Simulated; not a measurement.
# Nb wire along [100], 2 atoms a period: bands by functional and under strain

Aim: is the Nb wire along [100], 2 atoms a period a metal or a semiconductor?

Method: DFT PBE, plane waves, PAW; relaxation of a wire's period, in the first sound run; inputs show where later runs differ.

## (1) The starting structure

The cell holds 2 atoms: 2 Nb. Cell: a = 8.455 Å, b = 8.455 Å, c = 3.310 Å, α = 90.0°, β = 90.0°, γ = 90.0°. Vacuum lies along a and b. The structure's axis is c.

## (2) Relaxing the period

Band widths follow the bond lengths, so the wire is relaxed first. The atoms and the third cell vector are free; the box across stays fixed as vacuum. A Fermi-Dirac smearing is set since the result may be a metal. The pressure printed is a third of the stress's trace over the whole box, vacuum included; only the stress along the axis is relaxed.

input.yaml

```yaml
crystal:
  lattice:
    - [8.455, 0.0, 0.0]
    - [0.0, 8.455, 0.0]
    - [0.0, 0.0, 3.31]
  atoms:
    - { symbol: Nb, position: [0.402128918, 0.402128918, 0.0] }
    - { symbol: Nb, position: [0.597871082, 0.597871082, 0.5] }
kpoints:
  mp_grid: { grid: [1, 1, 25] }
scf:
  occupations: { method: fermi_dirac, width: 0.05 }
hamiltonian:
  xc: pbe
relax:
  cell: { fix: [a, b, alpha, beta, gamma] }
  max_steps: 60
```

The run is started by

```console
$ dft run input.yaml --threads 8 --pin off --max-ram 16384MiB --backend cpu --events-out ev --progress --plain --runs-dir out
```

Numbers of over 12 decimals in the logs are rounded to 6 here.

The log of the run:

```text
Engine: dft, x86_64-unknown-linux-gnu
Pseudopotentials: kind: paw
Pseudopotential: Nb, paw, valence charge 13, recommended cutoff 420 eV (normal), Nb.paw
Functional definition: PBE
  parameter kappa = 0.804
  parameter beta = 0.066725
  exchange = pbe_x(kappa = kappa, mu = beta*pi^2/3)
  correlation = pbe_c(beta = beta)
Crystal: 2 atoms, lattice volume = 236.622 Å³
Basis set: ecut = 420 eV, 4615 PW (Γ), exchange–correlation on 120×120×48 points (8 copies of the dense FFT grid, shifted against one another)
Bands: 17, of which v1, the nominal top of the filled ones, is band 13 counted from 1 (12 counted from 0)
Symmetry: 8 space group operations
Space group: Cmcm (ITA 63), of the structure as read, at distance tolerance 6.2e-5 Å
k-points: 13 of 25
Non-local potential: Nb, projectors of the file, l = 0: 3, l = 1: 2, l = 2: 2, l = 3: 1
PAW form: soft (Blöchl's): semilocal exchange-correlation on the pseudo side does not see the compensation charge
PAW one-centre angular grid: Nb, 590 points (default); XC on 64 Gauss nodes
Initial density: superposition of atomic densities (neutral atoms: chi_scale 0, normalization atom), corrected by the library's trained network
Initial wavefunctions: pseudopotential atomic-orbital guess
Functional: x = pbe(κ = 0.804, μ = 0.219515), c = pbe(β = 0.066725)
SCF iter   1: F=—  HF=-9096.806852 eV  |F-HF|=—  |Δ(HF+E_count)|=         —  Δρ=6.93e-3  dr2=7.15e-2  ethr=1.77e-3  ⟨swp⟩=5.2  Hψ=1016  notcnv=0
preconditioner: auto → LDOS  [metal: Δε(μ)=0.097 eV  Ē_g=1.723 eV  σ=0.050 eV  W_gap=0.44  n_scr=20 (ndim 8)  ℏωp=7.6 eV  f_vac=0.554  D(μ)=3.12/eV (n_scr^D=12)  β→1.0]
SCF iter   2: F=—  HF=-9096.807295 eV  |F-HF|=—  |Δ(HF+E_count)|=   4.43e-4  Δρ=2.34e-3  dr2=9.62e-3  ethr=2.75e-4  ⟨swp⟩=3.1  Hψ=547  notcnv=0
SCF iter   3: F=—  HF=-9096.806796 eV  |F-HF|=—  |Δ(HF+E_count)|=   4.99e-4  Δρ=5.82e-4  dr2=1.21e-3  ethr=3.70e-5  ⟨swp⟩=2.2  Hψ=409  notcnv=0
SCF iter   4: F=—  HF=-9096.806898 eV  |F-HF|=—  |Δ(HF+E_count)|=   1.02e-4  Δρ=2.24e-4  dr2=1.50e-4  ethr=4.67e-6  ⟨swp⟩=2.5  Hψ=346  notcnv=0
SCF iter   5: F=—  HF=-9096.806903 eV  |F-HF|=—  |Δ(HF+E_count)|=   4.72e-6  Δρ=7.70e-5  dr2=3.61e-5  ethr=5.75e-7  ⟨swp⟩=2.1  Hψ=348  notcnv=0
SCF iter   6: F=—  HF=-9096.806882 eV  |F-HF|=—  |Δ(HF+E_count)|=   2.12e-5  Δρ=2.32e-5  dr2=1.60e-6  ethr=1.39e-7  ⟨swp⟩=2.1  Hψ=286  notcnv=0
SCF iter   7: F=-9096.806882 eV  HF=-9096.806882 eV  |F-HF|=7.25e-8  |Δ(HF+E_count)|=   2.03e-7  Δρ=5.19e-6  dr2=8.93e-8  ethr=3.85e-10  ⟨swp⟩=3.5  Hψ=917  notcnv=0
SCF 1 converged in 7 iterations: F = -9096.806882 eV  dr2 = 8.93e-8
  greatest PAW one-centre occupation: 0.998 electrons in one spin orbital (limit 2), on the Nb atom at site 1 (counted from 0), in its partial waves of l = 0
relax step   1: F+E_penalty+E_count = -9096.80688227 eV  Δ(F+E_penalty+E_count) = +0.000e0 eV  max|allowed force component| = 3.096e0 eV/Å  Δτ_max = 0.0000 Å  P = -5.076 GPa  Ω = 236.622 Å³  fix = [a, b, alpha, beta, gamma]  reactions: a -3.753, b -3.753 GPa; gamma +3.486 GPa/rad  (7 SCF iters, dr2 threshold 1.00e-7 eV, accepted)
Crystal: 2 atoms, lattice volume = 232.833 Å³
Basis set: ecut = 420 eV, 4551 PW (Γ), exchange–correlation on 120×120×48 points (8 copies of the dense FFT grid, shifted against one another)
Initial density: handed on by an earlier stage of this run
Initial wavefunctions: those handed on with the density
iter 1 solved again at ethr=2.37e-3 eV; its pass at ethr=3.10e-3 eV (dr2=6.16e-1 eV) is discarded
SCF iter   1: F=—  HF=-9098.437488 eV  |F-HF|=—  |Δ(HF+E_count)|=         —  Δρ=1.36e-2  dr2=6.25e-1  ethr=2.37e-3  ⟨swp⟩=1.0  Hψ=1490  notcnv=0
preconditioner: auto → LDOS  [metal: Δε(μ)=0.058 eV  Ē_g=2.374 eV  σ=0.050 eV  W_gap=0.28  n_scr=20 (ndim 8)  ℏωp=7.7 eV  f_vac=0.579  D(μ)=2.92/eV (n_scr^D=12)  β→1.0]
SCF iter   2: F=—  HF=-9098.314517 eV  |F-HF|=—  |Δ(HF+E_count)|=   1.23e-1  Δρ=5.90e-3  dr2=7.85e-2  ethr=2.37e-3  ⟨swp⟩=3.2  Hψ=469  notcnv=0
SCF iter   3: F=—  HF=-9098.312670 eV  |F-HF|=—  |Δ(HF+E_count)|=   1.85e-3  Δρ=1.48e-3  dr2=1.68e-2  ethr=3.02e-4  ⟨swp⟩=3.3  Hψ=502  notcnv=0
SCF iter   4: F=—  HF=-9098.310762 eV  |F-HF|=—  |Δ(HF+E_count)|=   1.91e-3  Δρ=7.18e-4  dr2=1.79e-3  ethr=6.48e-5  ⟨swp⟩=2.2  Hψ=356  notcnv=0
SCF iter   5: F=—  HF=-9098.310346 eV  |F-HF|=—  |Δ(HF+E_count)|=   4.16e-4  Δρ=1.55e-4  dr2=1.08e-4  ethr=6.88e-6  ⟨swp⟩=2.0  Hψ=387  notcnv=0
SCF iter   6: F=—  HF=-9098.310386 eV  |F-HF|=—  |Δ(HF+E_count)|=   3.96e-5  Δρ=3.90e-5  dr2=5.50e-6  ethr=4.16e-7  ⟨swp⟩=2.0  Hψ=289  notcnv=0
SCF iter   7: F=—  HF=-9098.310393 eV  |F-HF|=—  |Δ(HF+E_count)|=   7.41e-6  Δρ=1.12e-5  dr2=3.28e-7  ethr=2.12e-8  ⟨swp⟩=2.0  Hψ=293  notcnv=0
SCF iter   8: F=-9098.310393 eV  HF=-9098.310393 eV  |F-HF|=1.75e-8  |Δ(HF+E_count)|=   2.27e-7  Δρ=3.12e-6  dr2=2.01e-8  ethr=7.69e-10  ⟨swp⟩=4.8  Hψ=783  notcnv=0
SCF 2 converged in 8 iterations: F = -9098.310393 eV  dr2 = 2.01e-8
relax step   2: F+E_penalty+E_count = -9098.31039328 eV  Δ(F+E_penalty+E_count) = -1.504e0 eV  max|allowed force component| = 1.186e0 eV/Å  Δτ_max = 0.1950 Å  P = -2.890 GPa  Ω = 232.833 Å³  energy of the carried Pulay correction = +8.950e-5 eV  fix = [a, b, alpha, beta, gamma]  reactions: a -1.369, b -1.369 GPa; gamma +1.142 GPa/rad  (8 SCF iters, dr2 threshold 2.00e-7 eV, accepted)
Crystal: 2 atoms, lattice volume = 221.154 Å³
Basis set: ecut = 420 eV, 4279 PW (Γ), exchange–correlation on 120×120×48 points (8 copies of the dense FFT grid, shifted against one another)
iter 1 solved again at ethr=6.69e-4 eV; its pass at ethr=3.10e-3 eV (dr2=1.74e-1 eV) is discarded
SCF iter   1: F=—  HF=-9098.698860 eV  |F-HF|=—  |Δ(HF+E_count)|=         —  Δρ=7.02e-3  dr2=1.77e-1  ethr=6.69e-4  ⟨swp⟩=1.2  Hψ=1557  notcnv=0
preconditioner: auto → LDOS  [metal: Δε(μ)=0.048 eV  Ē_g=2.765 eV  σ=0.050 eV  W_gap=0.24  n_scr=20 (ndim 8)  ℏωp=7.9 eV  f_vac=0.599  D(μ)=2.77/eV (n_scr^D=12)  β→1.0]
SCF iter   2: F=—  HF=-9098.657672 eV  |F-HF|=—  |Δ(HF+E_count)|=   4.12e-2  Δρ=3.22e-3  dr2=2.40e-2  ethr=6.69e-4  ⟨swp⟩=3.2  Hψ=445  notcnv=0
SCF iter   3: F=—  HF=-9098.657058 eV  |F-HF|=—  |Δ(HF+E_count)|=   6.14e-4  Δρ=7.23e-4  dr2=3.29e-3  ethr=9.24e-5  ⟨swp⟩=2.7  Hψ=457  notcnv=0
SCF iter   4: F=—  HF=-9098.656642 eV  |F-HF|=—  |Δ(HF+E_count)|=   4.16e-4  Δρ=2.84e-4  dr2=2.41e-4  ethr=1.27e-5  ⟨swp⟩=2.0  Hψ=310  notcnv=0
SCF iter   5: F=—  HF=-9098.656611 eV  |F-HF|=—  |Δ(HF+E_count)|=   3.11e-5  Δρ=5.86e-5  dr2=7.52e-6  ethr=9.28e-7  ⟨swp⟩=2.0  Hψ=371  notcnv=0
SCF iter   6: F=—  HF=-9098.656604 eV  |F-HF|=—  |Δ(HF+E_count)|=   6.89e-6  Δρ=1.89e-5  dr2=1.07e-6  ethr=2.89e-8  ⟨swp⟩=2.7  Hψ=395  notcnv=0
SCF iter   7: F=-9098.656604 eV  HF=-9098.656604 eV  |F-HF|=5.45e-8  |Δ(HF+E_count)|=   2.90e-7  Δρ=3.98e-6  dr2=3.17e-8  ethr=7.69e-10  ⟨swp⟩=5.0  Hψ=829  notcnv=0
SCF 3 converged in 7 iterations: F = -9098.656604 eV  dr2 = 3.17e-8
relax step   3: F+E_penalty+E_count = -9098.65660441 eV  Δ(F+E_penalty+E_count) = -3.462e-1 eV  max|allowed force component| = 8.324e-1 eV/Å  Δτ_max = 0.0874 Å  P = -0.558 GPa  Ω = 221.154 Å³  energy of the carried Pulay correction = +3.747e-4 eV  fix = [a, b, alpha, beta, gamma]  reactions: a +0.530, b +0.530 GPa; gamma -0.745 GPa/rad  (7 SCF iters, dr2 threshold 2.00e-7 eV, accepted)
[...]
relax step   4: F+E_penalty+E_count = -9098.94091563 eV  Δ(F+E_penalty+E_count) = -2.843e-1 eV  max|allowed force component| = 5.507e-2 eV/Å  Δτ_max = 0.0697 Å  P = -0.629 GPa  Ω = 209.440 Å³  energy of the carried Pulay correction = +6.758e-4 eV  fix = [a, b, alpha, beta, gamma]  reactions: a -0.162, b -0.162 GPa; gamma -0.031 GPa/rad  (7 SCF iters, dr2 threshold 2.00e-7 eV, accepted)
[...]
relax step   5: F+E_penalty+E_count = -9098.96944886 eV  Δ(F+E_penalty+E_count) = -2.853e-2 eV  max|allowed force component| = 1.377e-1 eV/Å  Δτ_max = 0.0224 Å  P = +0.263 GPa  Ω = 199.069 Å³  energy of the carried Pulay correction = +9.560e-4 eV  fix = [a, b, alpha, beta, gamma]  reactions: a -0.048, b -0.048 GPa; gamma -0.119 GPa/rad  (6 SCF iters, dr2 threshold 2.00e-7 eV, accepted)
[...]
relax step   6: F+E_penalty+E_count = -9098.97655197 eV  Δ(F+E_penalty+E_count) = -7.103e-3 eV  max|allowed force component| = 8.351e-2 eV/Å  Δτ_max = 0.0029 Å  P = -0.179 GPa  Ω = 201.434 Å³  energy of the carried Pulay correction = +8.910e-4 eV  fix = [a, b, alpha, beta, gamma]  reactions: a -0.302, b -0.302 GPa; gamma +0.125 GPa/rad  (5 SCF iters, dr2 threshold 2.00e-7 eV, accepted)
[...]
relax step   7: F+E_penalty+E_count = -9098.97743967 eV  Δ(F+E_penalty+E_count) = -8.877e-4 eV  max|allowed force component| = 1.072e-2 eV/Å  Δτ_max = 0.0070 Å  P = -0.136 GPa  Ω = 202.346 Å³  energy of the carried Pulay correction = +8.661e-4 eV  fix = [a, b, alpha, beta, gamma]  reactions: a -0.202, b -0.202 GPa; gamma +0.019 GPa/rad  (6 SCF iters, dr2 threshold 2.00e-7 eV, accepted)
[...]
relax step   8: F+E_penalty+E_count = -9098.97745202 eV  Δ(F+E_penalty+E_count) = -1.235e-5 eV  max|allowed force component| = 5.896e-4 eV/Å  Δτ_max = 0.0009 Å  P = -0.136 GPa  Ω = 202.192 Å³  energy of the carried Pulay correction = +8.703e-4 eV  fix = [a, b, alpha, beta, gamma]  reactions: a -0.212, b -0.212 GPa; gamma +0.030 GPa/rad  (5 SCF iters, dr2 threshold 7.18e-9 eV, accepted)
Basis set: ecut = 420 eV, 3925 PW (Γ), exchange–correlation on 120×120×40 points (8 copies of the dense FFT grid, shifted against one another)
Initial wavefunctions: pseudopotential atomic-orbital guess (no wavefunctions were taken with the density)
iter 1 solved again at ethr=2.36e-7 eV; its pass at ethr=3.10e-3 eV (dr2=6.14e-5 eV) is discarded
SCF iter   1: F=—  HF=-9098.976810 eV  |F-HF|=—  |Δ(HF+E_count)|=         —  Δρ=9.86e-5  dr2=2.42e-6  ethr=2.36e-7  ⟨swp⟩=3.8  Hψ=1800  notcnv=0
preconditioner: auto → LDOS  [metal: Δε(μ)=0.052 eV  Ē_g=2.777 eV  σ=0.050 eV  W_gap=0.25  n_scr=20 (ndim 8)  ℏωp=8.3 eV  f_vac=0.589  D(μ)=2.38/eV (n_scr^D=8)  β→1.0]
SCF iter   2: F=—  HF=-9098.976731 eV  |F-HF|=—  |Δ(HF+E_count)|=   7.93e-5  Δρ=1.23e-5  dr2=1.58e-7  ethr=9.32e-9  ⟨swp⟩=2.0  Hψ=390  notcnv=0
SCF iter   3: F=—  HF=-9098.976730 eV  |F-HF|=—  |Δ(HF+E_count)|=   4.05e-8  Δρ=3.85e-6  dr2=3.95e-8  ethr=6.08e-10  ⟨swp⟩=2.0  Hψ=391  notcnv=0
SCF iter   4: F=—  HF=-9098.976730 eV  |F-HF|=—  |Δ(HF+E_count)|=   1.05e-8  Δρ=8.74e-7  dr2=2.99e-9  ethr=1.52e-10  ⟨swp⟩=2.1  Hψ=354  notcnv=0
SCF iter   5: F=—  HF=-9098.976730 eV  |F-HF|=—  |Δ(HF+E_count)|=  5.13e-10  Δρ=1.95e-7  dr2=6.60e-11  ethr=1.15e-11  ⟨swp⟩=3.0  Hψ=407  notcnv=0
SCF iter   6: F=-9098.976730 eV  HF=-9098.976730 eV  |F-HF|=1.82e-12  |Δ(HF+E_count)|=  2.36e-11  Δρ=8.11e-8  dr2=1.26e-11  ethr=1.00e-12  ⟨swp⟩=6.2  Hψ=1004  notcnv=0
SCF 9 converged in 6 iterations: F = -9098.976730 eV  dr2 = 1.26e-11
relax step   9: F+E_penalty+E_count = -9098.97673048 eV  Δ(F+E_penalty+E_count) = +7.215e-4 eV  max|allowed force component| = 8.897e-4 eV/Å  Δτ_max = 0.0000 Å  P = -0.136 GPa  Ω = 202.192 Å³  fix = [a, b, alpha, beta, gamma]  reactions: a -0.211, b -0.211 GPa; gamma +0.029 GPa/rad  stress off target by 1.42e-2 GPa on what of the cell is left free  SCF on the basis re-selected at this cell (its energy is not comparable with the rows above)  (6 SCF iters)
basis re-selected at this cell: Δ(F+E_penalty+E_count) = +7.215e-4 eV, ΔP = -0.000 GPa vs the last step (what re-selecting the basis moved, of the pressure what is left beyond the Pulay correction that the steps carried, after the strain that the cell walked since its last selection, with what the two solves' SCF thresholds leave and, on support functions, any second-order correction that the steps lacked; it is no measure of the basis error at this ecutwfc). The dense FFT grid was sized anew with the basis: this SCF ran on 60×60×20 points, the steps before it on 60×60×24, so part of this shift can come from that change (see relax.cell in the input reference). [rest of the remark cut]
SCF converged after 6 iterations
Free energy (F): -9098.976730 eV
Harris-Foulkes:  -9098.976730 eV  (|F-HF|=1.82e-12)
Internal energy: -9098.958637 eV  (E = F + TS)
E sigma→0 (E₀):  -9098.967684 eV
Entropy (-TS):   -0.018093 eV (-9.047 meV/atom)
Fermi energy:    0.493562 eV
--- Per-component energies (eV) ---
  E_band       = -590.569148
  E_kinetic    = 789.747968
  E_local      = -5911.867842  (includes V_loc(G=0)·N_el)
  E_nonlocal   = 247.921846
  E_hartree    = 2460.800939
  E_xc         = -346.435299
  E_vxc        = -419.553894  (∫ρ·V_xc dr)
  E_paw        = -6149.234760  (= ΣΔE_a)
  E_vpaw       = -218.419262  (= ΣTr[D̂ρ^β])
  E_aug_tail   = 0.000015  (compensation charges beyond the density's cutoff)
  E_ewald      = -189.891505
  E_smearing   = -0.018093  (= −TS)
  E_closure    = 0.000000  (closes the sum)
  Σ components = -9098.976730   (vs F -9098.976730, Δ=0.00e0)
--- Forces (eV/Å), atoms counted from 1 ---
  atom   1  Nb    -0.00088965    -0.00088965     0.00000000
  atom   2  Nb     0.00088965     0.00088965     0.00000000
  max |Σ_I F_I| component: 0.00e0 eV/Å
--- Stress (GPa, compression-positive) ---
       -0.211489      -0.029277       0.000000
       -0.029277      -0.211489       0.000000
        0.000000       0.000000       0.014154
  P = ⅓ Tr σ = -0.1363 GPa (-1.363 kbar)
--- Relaxed structure (8 steps of the walk, 8 accepted, 1 SCFs on fresh bases) ---
  F+E_penalty+E_count = -9098.97673048 eV   max|allowed force component| = 8.897e-4 eV/Å   (the final SCF, on the basis selected at the relaxed cell)
  cell:  # Å, volume = 202.1921 Å³
    - [8.455, 0, 0.0]
    - [0, 8.455, 0.0]
    - [0.0, 0.0, 2.828375]
  atoms:
    - { symbol: Nb, position: [0.418312, 0.418312, 0.0] }
    - { symbol: Nb, position: [0.581688, 0.581688, 0.5] }
```

The job ended after 3.2 s (8 threads of AMD EPYC 9R45 (Zen 5), shared host; peak memory 0.63 GiB; 15 s of CPU time).

Step by step:

| step | energy less that of the first step (eV) | largest force component (eV/Å) | pressure (GPa) | volume (Å³) |
| --- | --- | --- | --- | --- |
| 1 | 0.0000 | 3.0964 | -5.08 | 236.62 |
| 2 | -1.5035 | 1.1864 | -2.89 | 232.83 |
| 3 | -1.8497 | 0.8324 | -0.56 | 221.15 |
| 4 | -2.1340 | 0.0551 | -0.63 | 209.44 |
| 5 | -2.1626 | 0.1377 | 0.26 | 199.07 |
| 6 | -2.1697 | 0.0835 | -0.18 | 201.43 |
| 7 | -2.1706 | 0.0107 | -0.14 | 202.35 |
| 8 | -2.1706 | 0.0006 | -0.14 | 202.19 |
| 9* | -2.1698 | 0.0009 | -0.14 | 202.19 |

Relaxation steps marked * repeat the geometry before them on a plane-wave basis chosen anew for their cell, so energy and pressure can jump there.

The run keeps the 8 symmetry operations that it works with, so distortions that break them were not tested.

| cell as run | before | after | change |
| --- | --- | --- | --- |
| c (Å) | 3.310 | 2.828 | -14.6 % |

The atoms that moved most (Å, along periodic axes as changes of fractional coordinates times the final cell, across vacuum about the mean position):

| atom | dx | dy | dz | length |
| --- | --- | --- | --- | --- |
| Nb1 | 0.137 | 0.137 | 0.000 | 0.193 |
| Nb2 | -0.137 | -0.137 | 0.000 | 0.193 |

The relaxed structure:

```xyz
2
Lattice="8.4550 0.0000 0.0000 0.0000 8.4550 0.0000 0.0000 0.0000 2.8284" Properties=species:S:1:pos:R:3
Nb    3.5368    3.5368    0.0000
Nb    4.9182    4.9182    1.4142
```

Numbers from this step:

```yaml
energy_at_zero_smearing: -9098.9677 eV
cell_length_along_the_wire: 2.828 Å
```

The cell's length comes to 2.828 Å with spin left out. That is -15 % against the start, more than a small adjustment.

The cell shrank by 14.6 % in its periodic edges. From the first step to the last the energy fell by 2.170 eV, across changes of basis, and the largest move was 0.19 Å (Nb1 and 1 other atom alike).

(Continued in part 2 of 3.)

[Logs are printed without paths, hosts, clocks, repeated set-up lines and the standing remarks that a program may print on its own settings, such as how far it seeks lower states.]

[Hosts, paths, dates, database ids (printed as entryN), source tags and the programs' standing remarks are cut or masked in the printed files.]
